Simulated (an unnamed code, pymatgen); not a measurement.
# An unknown phase: cell and symmetry from its lines

A single-phase powder gives the lines below with Cu Kα (mean) X-rays, λ = 1.54184 Å. It contains Cd, Cu and S.

The pattern is calculated, not measured: kinematic powder X-ray diffraction, neutral independent atoms without anomalous dispersion, Lorentz-polarisation factor of an unpolarised beam without monochromator (pymatgen; isotropic B of 0.57 Å² (Cd), 0.79 Å² (Cu) and 0.89 Å² (S)). Listed are all lines between 2° and 35°.

```csv
2θ (°),I
14.023,6.7
15.951,4.0
16.162,21.2
24.950,21.3
25.457,70.5
25.861,52.8
28.262,33.1
28.732,12.5
29.102,46.0
29.753,100.0
29.870,38.6
32.222,3.5
32.657,20.5
```

**Task.** Index the lines, give the cell and say what the absences tell of the space group.

A cell with monoclinic axes accounts for every line: 1/d² = h²a*² + k²b*² + l²c*² + 2hl a*c* cos β*. Least squares over the listed lines gives a*² = 0.032393, b*² = 0.078512, c*² = 0.025073 and 2a*c* cos β* = 0.024216 Å⁻².

```
2θ (°)  1/d² obs     hkl  1/d² calc
14.023   0.02507     001    0.02507
15.951   0.03239     100    0.03239
16.162   0.03325  1 0 -1    0.03325
24.950   0.07851     010    0.07851
25.457   0.08168     101    0.08168
25.861   0.08425  1 0 -2    0.08425
28.262   0.10029     002    0.10029
28.732   0.10358     011    0.10358
29.102   0.10621  2 0 -1    0.10621
29.753   0.11091     110    0.11090
29.870   0.11176  1 1 -1    0.11176
32.222   0.12957     200    0.12957
32.657   0.13300  2 0 -2    0.13300
```

Cell: a = 6.1377 Å, b = 3.5689 Å, c = 6.9763 Å, β = 115.14°; volume 138.3 Å³. Other choices of a and c in the same plane describe the same lattice.

In the true structure no condition holds for general hkl: the lattice is primitive. The space group sets no further condition on zones or rows. Absences alone leave P2, Pm and P2/m; intensities must choose among them.

The lines alone don't give the cell's content. In the model, 1 formula unit of CdCu2S4 fills the cell, 19.8 Å³ a site, density 4.41 g/cm³.

The structure behind the pattern is CdCu2S4 in Pm (no. 6):

```csv
site,atom,x,y,z
1b,Cd,0.6797,1/2,0.5265
1a,Cu,0.0356,0,0.0753
1b,Cu,0.3911,1/2,0.8890
1b,S,0.7780,1/2,0.9173
1a,S,0.9329,0,0.4242
1a,S,0.2808,0,0.6610
1b,S,0.3036,1/2,0.1675
```

The structure is made up (other elements in a known structure type) and was relaxed with DFT (PBE) in that symmetry; it need not be stable.

Measured cost of the runs behind these results (CdCu2S4), all on 4 threads of Intel Xeon Platinum 8581C at 2.10GHz (Emerald Rapids), shared host:

| program | run | level | atoms | k-mesh | cutoff | wall time |
| --- | --- | --- | --- | --- | --- | --- |
| pymatgen | X-ray powder pattern | – | – | – | – | 1.3 s |
| unnamed code | cell relaxation | PBE, spin-polarised | 7 | 5×7×4 | 420 eV | 3.4 min |

[Logs are printed without paths, hosts, clocks, repeated set-up lines and the standing remarks that a program may print on its own settings, such as how far it seeks lower states.]

[A formula made up here can match a known compound.]
